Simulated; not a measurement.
# Au2S (model cell, started as antifluorite): a soft mode frozen in, part 2 of 2

Wanted: the energy along a soft mode of Au2S (model cell, started as antifluorite) and the structure at the end.

DFT PBE, scalar-relativistic, plane waves, PAW.

So far, highest frequency on the path or at a solved wavevector (cm⁻¹): step 2 (phonons on a q mesh) 195. Also lowest frequency on the path (cm⁻¹): step 2 -224.

The structure was built from a prototype and need not be the compound's stable phase.

**5. Energy along the mode, all amplitudes (two of the runs are shown above)**

An imaginary frequency means negative curvature, so the energy should fall and then rise again as anharmonic terms take over.

Numbers from this step:

| Property | Result |
| --- | --- |
| depth at the lowest point sampled | 170.2 meV/atom |
| largest atomic shift at that point | 0.6 Å |

The energy from the parent by largest atomic shift:

```tsv
largest atomic shift (Å)	energy from the parent (meV/atom)
0.000	0
0.040	-1.72
0.080	-6.71
0.140	-19.4
0.220	-43.4
0.320	-80.1
0.450	-129
0.600	-170
```

Displacement at unit largest shift by atom:

```tsv
atom	x (Å)	y (Å)	z (Å)	size
S1	0.00	1.00	0.00	1.00
Au2	0.00	-0.08	0.00	0.08
Au3	0.00	-0.08	0.00	0.08
```

The lowest of the steps tried is the last one, at 0.6 Å, 170 meV/atom below the parent; the bottom of the well need not coincide with a step.

**6. Relaxing from the distorted cell**

Starting from the lowest point found, all atoms and the cell are let go, so that strain and other modes of the same symmetry can join in.

input.yaml

```yaml
crystal:
  lattice:
    - [0.0, 3.1084805263, 3.1084805263]
    - [3.1084805263, 0.0, 3.1084805263]
    - [3.1084805263, 3.1084805263, 0.0]
  atoms:
    - { symbol: S, position: [0.0965101751, -0.0965101751, 0.0965101751] }
    - { symbol: Au, position: [0.2421455803, 0.2578544197, 0.2421455803] }
    - { symbol: Au, position: [0.7421455803, 0.7578544197, 0.7421455803] }
kpoints:
  mp_grid: { grid: [12, 12, 12] }
hamiltonian:
  xc: pbe
scf:
  occupations: { method: methfessel_paxton, width: 0.15 }
output:
  forces: true
  stress: true
  eigenvalues: true
relax:
  adjacent_minimum: "off"
  f_tol: 0.002
  max_steps: 120
  cell: { stress_tol: 0.03 }
```

Run with:

```console
> dft run input.yaml --threads 4 --pin off --max-ram 7168MiB --backend cpu --events-out ev --progress --plain --runs-dir out
```

Numbers of over 12 decimals in the logs are rounded to 6 here.

The log of the run:

```text
[...]
Crystal: 3 atoms, lattice volume = 60.072 Å³
Basis set: ecut = 420 eV, 1211 PW (Γ), exchange–correlation on 60×60×60 points (8 copies of the dense FFT grid, shifted against one another)
Bands: 27, of which v1, the nominal top of the filled ones, is band 22 counted from 1 (21 counted from 0)
Symmetry: 8 space group operations
[...]
k-points: 163 of 1728 (time reversal used)
[...]
SCF iter   1: F=—  HF=-27199.966012 eV  |F-HF|=—  |Δ(HF+E_count)|=         —  Δρ=3.32e-3  dr2=3.61e-3  ethr=1.77e-3  ⟨swp⟩=5.2  Hψ=18780  notcnv=0
[...]
SCF iter   6: F=-27199.966819 eV  HF=-27199.966819 eV  |F-HF|=5.53e-8  |Δ(HF+E_count)|=   8.41e-7  S|Δr|=    0.00e0  Δρ=1.09e-5  dr2=2.68e-8  ethr=2.27e-10  ⟨swp⟩=8.3  Hψ=19124  notcnv=0
SCF 1 converged in 6 iterations: F = -27199.966819 eV  dr2 = 2.68e-8
[...]
relax step   1: F+E_penalty+E_count = -27199.96681918 eV  Δ(F+E_penalty+E_count) = +0.000e0 eV  max|allowed force component| = 5.125e-1 eV/Å  Δτ_max = 0.0000 Å  P = +6.267 GPa  Ω = 60.072 Å³  (6 SCF iters, dr2 threshold 1.00e-7 eV, accepted)
Crystal: 3 atoms, lattice volume = 68.418 Å³
Basis set: ecut = 420 eV, 1355 PW (Γ), exchange–correlation on 60×60×60 points (8 copies of the dense FFT grid, shifted against one another)
[...]
SCF iter   7: F=-27200.165635 eV  HF=-27200.165635 eV  |F-HF|=7.33e-9  |Δ(HF+E_count)|=   1.43e-7  S|Δr|=    0.00e0  Δρ=5.16e-6  dr2=1.37e-8  ethr=6.82e-10  ⟨swp⟩=7.6  Hψ=18818  notcnv=0
SCF 2 converged in 7 iterations: F = -27200.165635 eV  dr2 = 1.37e-8
relax step   2: F+E_penalty+E_count = -27200.16563458 eV  Δ(F+E_penalty+E_count) = -1.988e-1 eV  max|allowed force component| = 3.874e-1 eV/Å  Δτ_max = 0.1440 Å  P = -2.076 GPa  Ω = 68.418 Å³  energy of the carried Pulay correction = -1.932e-3 eV  (7 SCF iters, dr2 threshold 3.00e-7 eV, accepted)
Crystal: 3 atoms, lattice volume = 67.540 Å³
Basis set: ecut = 420 eV, 1323 PW (Γ), exchange–correlation on 60×60×60 points (8 copies of the dense FFT grid, shifted against one another)
[...]
SCF iter   5: F=-27200.179570 eV  HF=-27200.179570 eV  |F-HF|=6.87e-9  |Δ(HF+E_count)|=   4.72e-7  S|Δr|=    0.00e0  Δρ=1.06e-5  dr2=3.52e-8  ethr=6.82e-10  ⟨swp⟩=5.2  Hψ=17987  notcnv=0
SCF 3 converged in 5 iterations: F = -27200.179570 eV  dr2 = 3.52e-8
[...]
relax step   3: F+E_penalty+E_count = -27200.17956986 eV  Δ(F+E_penalty+E_count) = -1.394e-2 eV  max|allowed force component| = 2.288e-1 eV/Å  Δτ_max = 0.0136 Å  P = -1.113 GPa  Ω = 67.540 Å³  energy of the carried Pulay correction = -1.741e-3 eV  (5 SCF iters, dr2 threshold 3.00e-7 eV, accepted)
[...]
relax step   4: F+E_penalty+E_count = -27200.18608427 eV  Δ(F+E_penalty+E_count) = -6.514e-3 eV  max|allowed force component| = 1.428e-2 eV/Å  Δτ_max = 0.0226 Å  P = +0.027 GPa  Ω = 66.816 Å³  energy of the carried Pulay correction = -1.581e-3 eV  (5 SCF iters, dr2 threshold 3.00e-7 eV, accepted)
[...]
relax step   5: F+E_penalty+E_count = -27200.18624920 eV  Δ(F+E_penalty+E_count) = -1.649e-4 eV  max|allowed force component| = 2.729e-3 eV/Å  Δτ_max = 0.0030 Å  P = +0.002 GPa  Ω = 66.995 Å³  energy of the carried Pulay correction = -1.621e-3 eV  (5 SCF iters, dr2 threshold 5.36e-8 eV, accepted)
[...]
relax step   6: F+E_penalty+E_count = -27200.18644183 eV  Δ(F+E_penalty+E_count) = -1.926e-4 eV  max|allowed force component| = 7.999e-3 eV/Å  Δτ_max = 0.0037 Å  P = +0.010 GPa  Ω = 67.386 Å³  energy of the carried Pulay correction = -1.707e-3 eV  (5 SCF iters, dr2 threshold 3.19e-8 eV, accepted)
[...]
relax step   7: F+E_penalty+E_count = -27200.18645429 eV  Δ(F+E_penalty+E_count) = -1.247e-5 eV  max|allowed force component| = 1.198e-3 eV/Å  Δτ_max = 0.0011 Å  P = +0.010 GPa  Ω = 67.446 Å³  energy of the carried Pulay correction = -1.720e-3 eV  (5 SCF iters, dr2 threshold 4.00e-9 eV, accepted)
[...]
relax step   8: F+E_penalty+E_count = -27200.18644499 eV  Δ(F+E_penalty+E_count) = +9.302e-6 eV  max|allowed force component| = 2.988e-4 eV/Å  Δτ_max = 0.0005 Å  P = +0.001 GPa  Ω = 67.505 Å³  energy of the carried Pulay correction = -1.733e-3 eV  (7 SCF iters, accepted)
Basis set: ecut = 420 eV, 1355 PW (Γ), exchange–correlation on 64×64×64 points (8 copies of the dense FFT grid, shifted against one another)
[...]
SCF iter   8: F=-27200.188069 eV  HF=-27200.188069 eV  |F-HF|=3.27e-11  |Δ(HF+E_count)|=  6.69e-10  S|Δr|=    0.00e0  Δρ=4.77e-8  dr2=8.13e-13  ethr=1.00e-12  ⟨swp⟩=6.0  Hψ=19276  notcnv=0
SCF 9 converged in 8 iterations: F = -27200.188069 eV  dr2 = 8.13e-13
relax step   9: F+E_penalty+E_count = -27200.18806887 eV  Δ(F+E_penalty+E_count) = -1.624e-3 eV  max|allowed force component| = 8.784e-4 eV/Å  Δτ_max = 0.0000 Å  P = -0.005 GPa  Ω = 67.505 Å³  stress off target by 4.85e-3 GPa  SCF on the basis re-selected at this cell (its energy is not comparable with the rows above)  (8 SCF iters)
basis re-selected at this cell: Δ(F+E_penalty+E_count) = -1.624e-3 eV, ΔP = -0.006 GPa vs the last step (what re-selecting the basis moved, of the pressure what is left beyond the Pulay correction that the steps carried, after the strain that the cell walked since its last selection, with what the two solves' SCF thresholds leave and, on support functions, any second-order correction that the steps lacked; it is no measure of the basis error at this ecutwfc). The dense FFT grid was sized anew with the basis: this SCF ran on 32×32×32 points, the steps before it on 30×30×30, so part of this shift can come from that change (see relax.cell in the input reference). [rest of the remark cut]
SCF converged after 8 iterations
[...]
Free energy (F): -27200.188069 eV
[...]
Internal energy: -27200.188072 eV  (E = F + TS)
E sigma→0 (E₀):  -27200.188070 eV
Entropy (-TS):   0.000003 eV (0.001 meV/atom)
Fermi energy:    10.924008 eV
[...]
--- Forces (eV/Å), atoms counted from 1 ---
  atom   1  S     -0.00000000     0.00087842     0.00000000
  atom   2  Au    -0.00000000    -0.00043922    -0.00000000
  atom   3  Au     0.00000000    -0.00043922    -0.00000000
  max |Σ_I F_I| component: 1.45e-8 eV/Å
--- Stress (GPa, compression-positive) ---
       -0.004656       0.000000      -0.000000
        0.000000      -0.004846       0.000000
       -0.000000       0.000000      -0.004656
  P = ⅓ Tr σ = -0.0047 GPa (-0.047 kbar)
--- Band table (eV; the first three rows and the last of 163) ---
  k-point 0: bands = [... 18 lower, 8.8314, 9.0890, 9.3689, 9.3689, 12.2976, 14.5222, 16.3273, 17.5909, ... 1 higher]
  k-point 1: bands = [... 18 lower, 8.7318, 8.9897, 9.3642, 9.5197, 12.4364, 14.2905, 16.3112, 17.5760, ... 1 higher]
  k-point 2: bands = [... 18 lower, 8.7810, 8.9173, 9.3624, 9.7849, 12.5693, 14.0051, 16.4001, 17.5208, ... 1 higher]
  k-point 162: bands = [... 18 lower, 8.7938, 8.8249, 8.8249, 9.8132, 11.8709, 12.9725, 15.4870, 18.0465, ... 1 higher]
--- Relaxed structure (8 steps of the walk, 8 accepted, 1 SCFs on fresh bases) ---
  F+E_penalty+E_count = -27200.18806887 eV   max|allowed force component| = 8.784e-4 eV/Å   (the final SCF, on the basis selected at the relaxed cell)
  cell:  # Å, volume = 67.5047 Å³
    - [0, 3.217437, 3.238895]
    - [3.238895, 0, 3.238895]
    - [3.238895, 3.217437, 0]
  atoms:
    - { symbol: S, position: [0.126456, -0.126456, 0.126456] }
    - { symbol: Au, position: [0.227173, 0.272827, 0.227173] }
    - { symbol: Au, position: [0.727173, 0.772827, 0.727173] }
```

Run time: 58 s. Hardware: 4 threads of Arm Neoverse V1, shared host; peak memory 0.63 GiB.

The steps of the relaxation:

```tsv
step	energy less that of the first step (eV)	largest force component (eV/Å)	pressure (GPa)	volume (Å³)
1	0.0000	0.5125	6.27	60.07
2	-0.1988	0.3874	-2.08	68.42
3	-0.2128	0.2288	-1.11	67.54
4	-0.2193	0.0143	0.03	66.82
5	-0.2194	0.0027	0.00	67.00
6	-0.2196	0.0080	0.01	67.39
7	-0.2196	0.0012	0.01	67.45
8	-0.2196	0.0003	0.00	67.50
9*	-0.2212	0.0009	0.00	67.50
```

Relaxation steps marked * repeat the geometry before them on a plane-wave basis chosen anew for their cell, so energy and pressure can jump there.

Forces are held to the 8 operations that the run works with; a distortion that breaks them can't arise in this run.

```tsv
conventional cell, symmetrised	before	after	change
a (Å)	4.396	4.580	+4.2 %
b (Å)	4.396	4.580	+4.2 %
c (Å)	6.217	6.435	+3.5 %
volume (Å³/atom)	20.02	22.50	+12.4 %
```

The atoms that moved most (Å, as changes of fractional coordinates times the final cell):

```tsv
atom	dx	dy	dz	length
S1	0.000	0.193	0.000	0.193
Au3	0.000	-0.096	0.000	0.096
Au2	0.000	-0.096	0.000	0.096
```

Final coordinates:

```
S Au
1.0
     0.00000    3.21744    3.23889
     3.23889    0.00000    3.23889
     3.23889    3.21744    0.00000
S Au
1 2
Direct
  0.12646 0.87354 0.12646
  0.22717 0.27283 0.22717
  0.72717 0.77283 0.72717
```

Numbers from this step:

* pressure: -0.004720 GPa
* volume per atom: 22.50 Å³
* gap on the k-mesh: 0.8262 eV

The distorted start has space group I4mm; the relaxation ends in I4mm.

**7. The new phase in its own primitive cell**

The relaxed structure is symmetrised, reduced to its primitive cell and relaxed tightly, as its phonons need.

input.yaml

```yaml
crystal:
  lattice:
    - [-2.2902445295, 2.2902445295, 3.2174374141]
    - [2.2902445295, -2.2902445295, 3.2174374141]
    - [2.2902445295, 2.2902445295, -3.2174374141]
  atoms:
    - { symbol: S, position: [0.8735438615, 0.8735438615, 0.0] }
    - { symbol: Au, position: [0.7728274014, 0.2728274014, 0.5] }
    - { symbol: Au, position: [0.2728274014, 0.7728274014, 0.5] }
kpoints:
  mp_grid: { grid: [8, 8, 8] }
hamiltonian:
  xc: pbe
scf:
  occupations: { method: fixed }
output:
  forces: true
  stress: true
  eigenvalues: true
relax:
  adjacent_minimum: "off"
  f_tol: 0.001
  max_steps: 60
  cell: { stress_tol: 0.01 }
```

The log of the run:

```text
[...]
Crystal: 3 atoms, lattice volume = 67.505 Å³
Basis set: ecut = 420 eV, 1355 PW (Γ), exchange–correlation on 64×64×64 points (8 copies of the dense FFT grid, shifted against one another)
Bands: 27, of which v1, the nominal top of the filled ones, is band 22 counted from 1 (21 counted from 0)
Symmetry: 8 space group operations
[...]
k-points: 59 of 512 (time reversal used)
[...]
--- Relaxed structure (6 steps of the walk, 6 accepted, 2 SCFs on fresh bases) ---
[...]
cell:  # Å, volume = 67.4678 Å³
    - [-2.290850, 2.290850, 3.213979]
    - [2.290850, -2.290850, 3.213979]
    - [2.290850, 2.290850, -3.213979]
  atoms:
    - { symbol: S, position: [0.873476, 0.873476, 0] }
    - { symbol: Au, position: [0.772862, 0.272862, 0.500000] }
    - { symbol: Au, position: [0.272862, 0.772862, 0.500000] }
[key lines of the parts left out:]
SCF converged after 5 iterations
Free energy (F): -27200.186731 eV
Fermi energy:    10.495390 eV
P = ⅓ Tr σ = -0.0001 GPa (-0.001 kbar)
```

It took 24 s on 4 threads; peak memory 0.46 GiB.

Relaxation path:

```tsv
step	energy less that of the first step (eV)	largest force component (eV/Å)	pressure (GPa)	volume (Å³)
1	0.0000	0.0038	0.00	67.50
2	0.0000	0.0006	-0.01	67.52
3*	0.0000	0.0006	-0.01	67.52
4	0.0000	0.0006	0.00	67.50
5	0.0000	0.0014	0.01	67.48
6	0.0000	0.0011	0.01	67.47
7	0.0000	0.0000	0.00	67.47
8*	0.0000	0.0000	0.00	67.47
```

Relaxation steps marked * repeat the geometry before them on a plane-wave basis chosen anew for their cell, so energy and pressure can jump there.

Forces are held to the 8 operations that the run works with; a distortion that breaks them can't arise in this run.

```tsv
conventional cell, symmetrised	before	after	change
a (Å)	4.580	4.582	+0.0 %
b (Å)	4.580	4.582	+0.0 %
c (Å)	6.435	6.428	-0.1 %
volume (Å³/atom)	22.50	22.49	-0.1 %
```

Final coordinates:

```xyz
3
Lattice="-2.2909 2.2909 3.2140 2.2909 -2.2909 3.2140 2.2909 2.2909 -3.2140" Properties=species:S:1:pos:R:3 pbc="T T T"
S     0.0000    0.0000    5.6147
Au    0.0000    2.2909    1.7539
Au    2.2909    0.0000    1.7539
```

Numbers from this step:

```
pressure           : -1.30e-4 GPa
gap on the k-mesh  : 0.8266 eV
volume per atom    : 22.49 Å³
direct gap on mesh : 0.8959 eV
```

The largest force component left is 0.0053 meV/Å and the pressure is 0.000 GPa, within the tolerances set. The cell now holds 22.49 Å³/atom.

**8. Modes of the new phase, k-mesh 8×8×8, occupations fixed**

A relaxed structure may still be a saddle point, so its zone-centre modes are computed. The response to a homogeneous field gives the Born charges and the dielectric tensor, and its change with displacement the Raman tensors.

input.yaml

```yaml
crystal:
  lattice:
    - [-2.2908501567, 2.2908501567, 3.213979068]
    - [2.2908501567, -2.2908501567, 3.213979068]
    - [2.2908501567, 2.2908501567, -3.213979068]
  atoms:
    - { symbol: S, position: [0.8734756434, 0.8734756434, 0.0] }
    - { symbol: Au, position: [0.7728615105, 0.2728615105, 0.5] }
    - { symbol: Au, position: [0.2728615105, 0.7728615105, 0.5] }
kpoints:
  mp_grid: { grid: [8, 8, 8] }
hamiltonian:
  xc: pbe
scf:
  occupations: { method: fixed }
output:
  eigenvalues: true
phonons:
  method: dfpt
  dielectric: true
  rigid_motions: translations
  raman: true
```

The log of the run:

```text
Engine: dft, aarch64-unknown-linux-gnu
Pseudopotentials: kind: paw
Pseudopotential: S, paw, valence charge 6, recommended cutoff 420 eV (normal), S.paw
Pseudopotential: Au, paw, valence charge 19, recommended cutoff 420 eV (normal), Au.paw
Functional definition: PBE
  parameter kappa = 0.804
  parameter beta = 0.066725
  exchange = pbe_x(kappa = kappa, mu = beta*pi^2/3)
  correlation = pbe_c(beta = beta)
Crystal: 3 atoms, lattice volume = 67.468 Å³
Basis set: ecut = 420 eV, 1355 PW (Γ), exchange–correlation on 64×64×64 points (8 copies of the dense FFT grid, shifted against one another)
Bands: 27, of which v1, the nominal top of the filled ones, is band 22 counted from 1 (21 counted from 0)
Symmetry: 8 space group operations
k-points: 260 of 512 (irreducible under 1 space group operation, time reversal used)
Non-local potential: S, projectors of the file, l = 0: 2, l = 1: 2, l = 2: 2
Non-local potential: Au, projectors of the file, l = 0: 3, l = 1: 2, l = 2: 2, l = 3: 1
PAW form: soft (Blöchl's): semilocal exchange-correlation on the pseudo side does not see the compensation charge
PAW one-centre angular grid: S, 110 points (default); XC on 64 Gauss nodes
PAW one-centre angular grid: Au, 590 points (default); XC on 64 Gauss nodes
Initial density: superposition of atomic densities (neutral atoms: chi_scale 0, normalization atom), corrected by the library's trained network
Initial wavefunctions: pseudopotential atomic-orbital guess
Functional: x = pbe(κ = 0.804, μ = 0.219515), c = pbe(β = 0.066725)
SCF iter   1: F=—  HF=-27200.186238 eV  |F-HF|=—  |Δ(HF+E_count)|=         —  Δρ=3.26e-3  dr2=4.42e-3  ethr=1.77e-3  ⟨swp⟩=5.0  Hψ=27294  notcnv=0  defer=772
preconditioner: auto → none  [insulator: Δε(μ)=0.812 eV  Ē_g=9.013 eV  n_scr=14 (ndim 8)  ℏωp=23.9 eV  f_vac=0.054  ε∞_Penn≈8.0]
SCF iter   2: F=—  HF=-27200.186471 eV  |F-HF|=—  |Δ(HF+E_count)|=   2.34e-4  Δρ=1.39e-3  dr2=5.21e-4  ethr=1.00e-5  ⟨swp⟩=2.0  Hψ=13271  notcnv=0  defer=779
SCF iter   3: F=—  HF=-27200.186713 eV  |F-HF|=—  |Δ(HF+E_count)|=   2.42e-4  Δρ=5.90e-4  dr2=1.86e-4  ethr=1.18e-6  ⟨swp⟩=2.0  Hψ=10757  notcnv=0  defer=779
SCF iter   4: F=—  HF=-27200.186726 eV  |F-HF|=—  |Δ(HF+E_count)|=   1.28e-5  Δρ=1.84e-4  dr2=1.43e-5  ethr=4.22e-7  ⟨swp⟩=2.0  Hψ=10103  notcnv=0  defer=358
SCF iter   5: F=—  HF=-27200.186729 eV  |F-HF|=—  |Δ(HF+E_count)|=   3.11e-6  Δρ=5.89e-5  dr2=9.69e-7  ethr=3.25e-8  ⟨swp⟩=2.0  Hψ=10395  notcnv=0  defer=262
SCF iter   6: F=—  HF=-27200.186731 eV  |F-HF|=—  |Δ(HF+E_count)|=   2.04e-6  Δρ=1.55e-5  dr2=5.93e-8  ethr=2.20e-9  ⟨swp⟩=2.0  Hψ=10400  notcnv=0  defer=260
SCF iter   7: F=—  HF=-27200.186731 eV  |F-HF|=—  |Δ(HF+E_count)|=   1.17e-7  Δρ=2.77e-6  dr2=1.96e-9  ethr=1.35e-10  ⟨swp⟩=2.0  Hψ=10400  notcnv=0  defer=260
SCF iter   8: F=—  HF=-27200.186731 eV  |F-HF|=—  |Δ(HF+E_count)|=   4.14e-9  Δρ=7.07e-7  dr2=1.08e-10  ethr=4.46e-12  ⟨swp⟩=2.0  Hψ=10400  notcnv=0  defer=260
SCF iter   9: F=-27200.186731 eV  HF=-27200.186731 eV  |F-HF|=0.00e0  |Δ(HF+E_count)|=  2.95e-10  Δρ=8.19e-8  dr2=1.93e-12  ethr=1.00e-12  ⟨swp⟩=11.4  Hψ=39492  notcnv=0
SCF 1 converged in 9 iterations: F = -27200.186731 eV  dr2 = 1.93e-12
[...]
NSCF: frozen V_eff on 3 k-points
DFPT response loops at Γ: preconditioner auto → Resta (q_TF=auto, 2.541 Å⁻¹)  ε∞=8.5 (no band partly filled); β = 1.00, the filter's whole step (`scf.mixing.beta` (0.50) is not read by the response loops at its default; to damp them type it under 1.00, their step now; it binds the ground state too); Broyden in place of MSR1
── the response to a field inside a basis, on 12×12×14 k-points: an SCF that follows is theirs, and a resumed run solves both again ──
Bands: 23, of which v1, the nominal top of the filled ones, is band 22 counted from 1 (21 counted from 0)
k-points: 546
[...]
Eigensolver: Dense (546 Hₖ)
[...]
SCF 1 converged in 7 iterations: F = -27200.176700 eV  dr2 = 5.91e-11
[...]
DFPT response loops at Γ: preconditioner auto → Resta (q_TF=auto, 2.541 Å⁻¹)  ε∞=8.6 (no band partly filled); β = 1.00, the filter's whole step (`scf.mixing.beta` (0.50) is not read by the response loops at its default; to damp them type it under 1.00, their step now; it binds the ground state too); Broyden in place of MSR1
DFPT response loops at Γ: mixed as the last ones told, above
```

Elapsed: 26 min, on 4 threads; peak memory 4.5 GiB.

The run was cut off at the time limit after its SCF cycle had converged; no result of it is taken.

The program's message: “Warning: RAYON_”

**9. Outcome**

* unstable mode of the parent: q = (0, 0, 0), 224i cm⁻¹
* depth at the lowest point sampled: 170 meV/atom
* largest atomic shift at that point: 0.6 Å
* space group reached (within 0.01 Å): I4mm
* energy gained over the parent (first relaxation, on the mesh of the frozen mode): 244 meV/atom
* volume per atom, phase reached: 22.5 Å³
* gap on the k-mesh, phase reached: 0.827 eV

**Reading.** Along this mode the structure falls into I4mm, 244 meV/atom below the parent. At the parent's cell the well is 170.2 meV/atom deep on the steps tried, with its lowest point at a shift of 0.6 Å. That is the last step tried, so the steps alone don't bracket the bottom of the well. Relaxing atoms and cell changes the gain by +73.75 meV/atom against the lowest step (energies at zero smearing). The modes of the phase reached were not computed on this path. Of the 3 patterns followed to their end from this parent, this one reaches the lowest energy. Each path keeps the symmetry of its pattern, so a lower phase may lie along a pattern not tried. With no gap, or one that is small against the smearing, the frequencies hang on the k mesh and the smearing, most of all near Kohn anomalies. Spin-orbit coupling is left out, which can matter for the heavy elements here. The starting cell was built on a prototype and not taken from a measurement, so the phase need not exist.

[Logs are printed without paths, hosts, clocks, repeated set-up lines and the standing remarks that a program may print on its own settings, such as how far it seeks lower states.]

[Hosts, paths, dates, database ids (printed as entryN), source tags and the programs' standing remarks are cut or masked in the printed files.]
